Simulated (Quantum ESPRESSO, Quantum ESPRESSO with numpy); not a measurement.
# CdSiN2 (invented, alpha-NaFeO2 type): deformation potentials from strained cells, part 3 of 3

What does a small strain do to the gap and valleys of CdSiN2 (invented, alpha-NaFeO2 type)? The cell was relaxed beforehand at this level; its volume lies 5.6 % over that of the starting entry.

Quantum ESPRESSO 7.5; DFT PBE, scalar-relativistic, plane waves, GBRV ultrasoft pseudopotentials.

So far. Step 2 (Ground state): At this level the gap is 0.97 eV on the k-mesh of the self-consistent run, which can miss the band edges. Step 3 (Curvature at the band edges): The refined gap is 0.933 eV, 38 meV under the value on the ground-state mesh, which misses an extremum.

### Step 15. Strained cell: along z, -1 %

The input, bands.in:

```
&CONTROL
  verbosity = 'high'
  calculation   = 'bands'
  prefix        = 'x'
  outdir        = './tmp'
  pseudo_dir    = './pseudo'
/
&SYSTEM
  nbnd = 20
  ibrav       = 0
  nat         = 4
  ntyp        = 3
  ecutwfc     = 45.0
  ecutrho     = 270.0
  occupations = 'fixed'
/
&ELECTRONS
  diago_full_acc = .true.
  diago_thr_init = 1.0d-9
  conv_thr         = 1.0d-10
  mixing_beta      = 0.7
  electron_maxstep = 100
/
ATOMIC_SPECIES
 Cd    112.4140  Cd.upf
 Si     28.0850  Si.upf
 N      14.0070  N.upf
CELL_PARAMETERS angstrom
     1.461696236    0.843910716    5.496645078
    -1.461696236    0.843910716    5.496645078
     0.000000000   -1.687821430    5.496645079
ATOMIC_POSITIONS crystal
 Cd     0.000000000   0.000000000   0.000000000
 Si     0.500000000   0.500000000   0.500000000
 N      0.225702896   0.225702896   0.225702896
 N      0.774297104   0.774297104   0.774297104
K_POINTS crystal
 7
   0.000000000  0.000000000  0.000000000 1
   0.001500431 -0.198954143  0.200845357 1
   0.001500431  0.200845357 -0.198954143 1
  -0.198954143  0.001500431  0.200845357 1
   0.200845357  0.001500431 -0.198954143 1
  -0.198954143  0.200845357  0.001500431 1
   0.200845357 -0.198954143  0.001500431 1
```

On the command line:

```console
> OMP_NUM_THREADS=1 mpirun -n 4 pw.x -nk 4 -in bands.in > bands.out
```

The program printed:

```text
[banner, memory and clock lines left out]
Program PWSCF v.7.5

     Atomic positions and unit cell read from directory:
     ./tmp/x.save/

     Message from routine setup:
     using ibrav=0 with symmetry is DISCOURAGED, use correct ibrav instead

     G-vector sticks info

     bravais-lattice index     =            0
     lattice parameter (alat)  =      10.8658  a.u.
     unit-cell volume          =     274.5359 (a.u.)^3
     number of atoms/cell      =            4
     number of atomic types    =            3
     number of electrons       =        26.00
[...]
21.7841  22.6703  23.2704  24.4078

          k =-0.3921 0.6816 0.0012 (  1402 PWs)   bands (ev):

[...]
21.7841  22.6703  23.2704  24.4078

          k =-0.3943-0.6804 0.0012 (  1402 PWs)   bands (ev):

[...]
21.7841  22.6703  23.2704  24.4078

     [... levels at further points cut ...]
          k = 0.7864-0.0013 0.0012 (  1402 PWs)   bands (ev):

    -3.1129  -0.7127   3.9003   4.1908   4.4898   4.6812   5.0987   6.9364
     7.0868   7.2607   9.8589  10.5514  12.9238  15.8999  19.5989  21.0064
    21.7841  22.6703  23.2704  24.4078

     XML data file, pseudopotentials, collected wavefunctions
```

The job ended after 3.3 s (4 MPI ranks of Arm Neoverse V2, shared host; peak memory 0.18 GiB).

From the highest filled level of the list; bands 1 to 13 are filled. Levels at the listed points:

```tsv
k1	k2	k3	band 11 (eV)	band 12 (eV)	band 13 (eV)	band 14 (eV)	band 15 (eV)	band 16 (eV)
0	0	0	-1.352	-0.8073	-0.8073	1.072	5.345	6.695
0.0015	-0.199	0.2008	-3.065	-2.372	0	2.976	6.675	8.083
0.0015	0.2008	-0.199	-3.065	-2.372	0	2.976	6.675	8.083
-0.199	0.0015	0.2008	-3.065	-2.372	0	2.976	6.675	8.083
0.2008	0.0015	-0.199	-3.065	-2.372	0	2.976	6.675	8.083
-0.199	0.2008	0.0015	-3.065	-2.372	0	2.976	6.675	8.083
0.2008	-0.199	0.0015	-3.065	-2.372	0	2.976	6.675	8.083
```

### Step 16. Deformation potentials

Levels of different cells share no zero. Differences between bands need none; single edges are taken against the potential at the nuclei.

This step: DFT PBE, scalar-relativistic, plane waves, GBRV ultrasoft pseudopotentials (Quantum ESPRESSO with numpy post-processing).

This step gave:

| Item | Value |
| --- | --- |
| modulus for uniform scaling (Voigt) | 197.9 GPa |
| conduction volume potential | -6.687 eV, from the electrostatic potential at the nuclei |
| valence volume potential | 1.19 eV, from the electrostatic potential at the nuclei |
| longitudinal constants | 410, 410, 372.8 GPa, along x, y and z of the run's Cartesian frame, ions relaxed |
| effective acoustic potentials | 10.97, 2.28 eV, electrons and holes, as the scattering model takes them: the volume part, with a shear part where a uniaxial potential or b and d were obtained; below cubic symmetry the r.m.s. over the strain directions that were run, each counted once |
| bulk modulus | 196.6 GPa |
| volume deformation potential of the gap | -7.877 eV, dE_gap/dlnV |
| pressure coefficient of the gap | 42.4 meV/GPa |

Central differences at +-0.01; hydro per unit volume strain; mean over a degenerate set; potential at the nuclei: smooth potential under a Gaussian of 0.2 Å, mean over atoms; neither reference gives absolute potentials. Deformation, by row:

```tsv
strain	band	point	kx (Å⁻¹)	ky (Å⁻¹)	kz (Å⁻¹)	dE/d(strain), from the electrostatic potential at the nuclei (eV)	the same from the deepest semicore band (eV)	lowest branch less the mean (eV)	highest branch less the mean (eV)
hydro	conduction	Γ	0	0	0	-6.687	-	-	-
hydro	valence	Γ-S_0 0.59	0.431	-0.743	0.001	1.19	-	-	-
xx	conduction	Γ	0	0	0	-2.42	-	-	-
xx	valence	Γ-S_0 0.59	0.431	-0.743	0.001	1.259	-	-	-
xx	valence	Γ-S_0 0.59	-0.428	0.745	0.001	1.237	-	-	-
xx	valence	Γ-S_0 0.59	-0.859	-0.001	0.001	4.821	-	-	-
zz	conduction	Γ	0	0	0	-15.32	-	-	-
zz	valence	Γ-S_0 0.59	0.431	-0.743	0.001	-1.277	-	-	-
```

One per cent more volume, by uniform scaling, moves the gap of 0.93 eV by -79 meV.

### Step 17. Results

* modulus for uniform scaling (Voigt): 197.9 GPa
* conduction volume potential: -6.687 eV, from the electrostatic potential at the nuclei
* valence volume potential: 1.19 eV, from the electrostatic potential at the nuclei
* longitudinal constants: 410, 410, 372.8 GPa, along x, y and z of the run's Cartesian frame, ions relaxed
* effective acoustic potentials: 10.97, 2.28 eV, electrons and holes, as the scattering model takes them: the volume part, with a shear part where a uniaxial potential or b and d were obtained; below cubic symmetry the r.m.s. over the strain directions that were run, each counted once
* bulk modulus: 196.6 GPa
* volume deformation potential of the gap: -7.877 eV, dE_gap/dlnV
* pressure coefficient of the gap: 42.4 meV/GPa

In words: The gap changes by -7.88 eV per unit of uniform volume strain, and by 42 meV per GPa of hydrostatic pressure. Uniform shrinking of the cell opens the gap. Differences between bands need no reference. Shifts of a single edge depend on the reference, and the one used here is not absolute. Spin–orbit coupling is left out, which can shift and split bands of the heavier elements. The structure was built on a prototype and is not known to exist; its stability against other structures was not tested. Below cubic symmetry pressure strains the axes unequally, so the pressure coefficient is built from the potentials along the axes and differs from −a/B.

[Launcher and loader lines and one remark on files are left out of these logs.]

[Logs are printed without paths, hosts, clocks, repeated set-up lines and the standing remarks that a program may print on its own settings, such as how far it seeks lower states.]

[Hosts, paths, dates, database ids (printed as entryN), source tags and the programs' standing remarks are cut or masked in the printed files.]
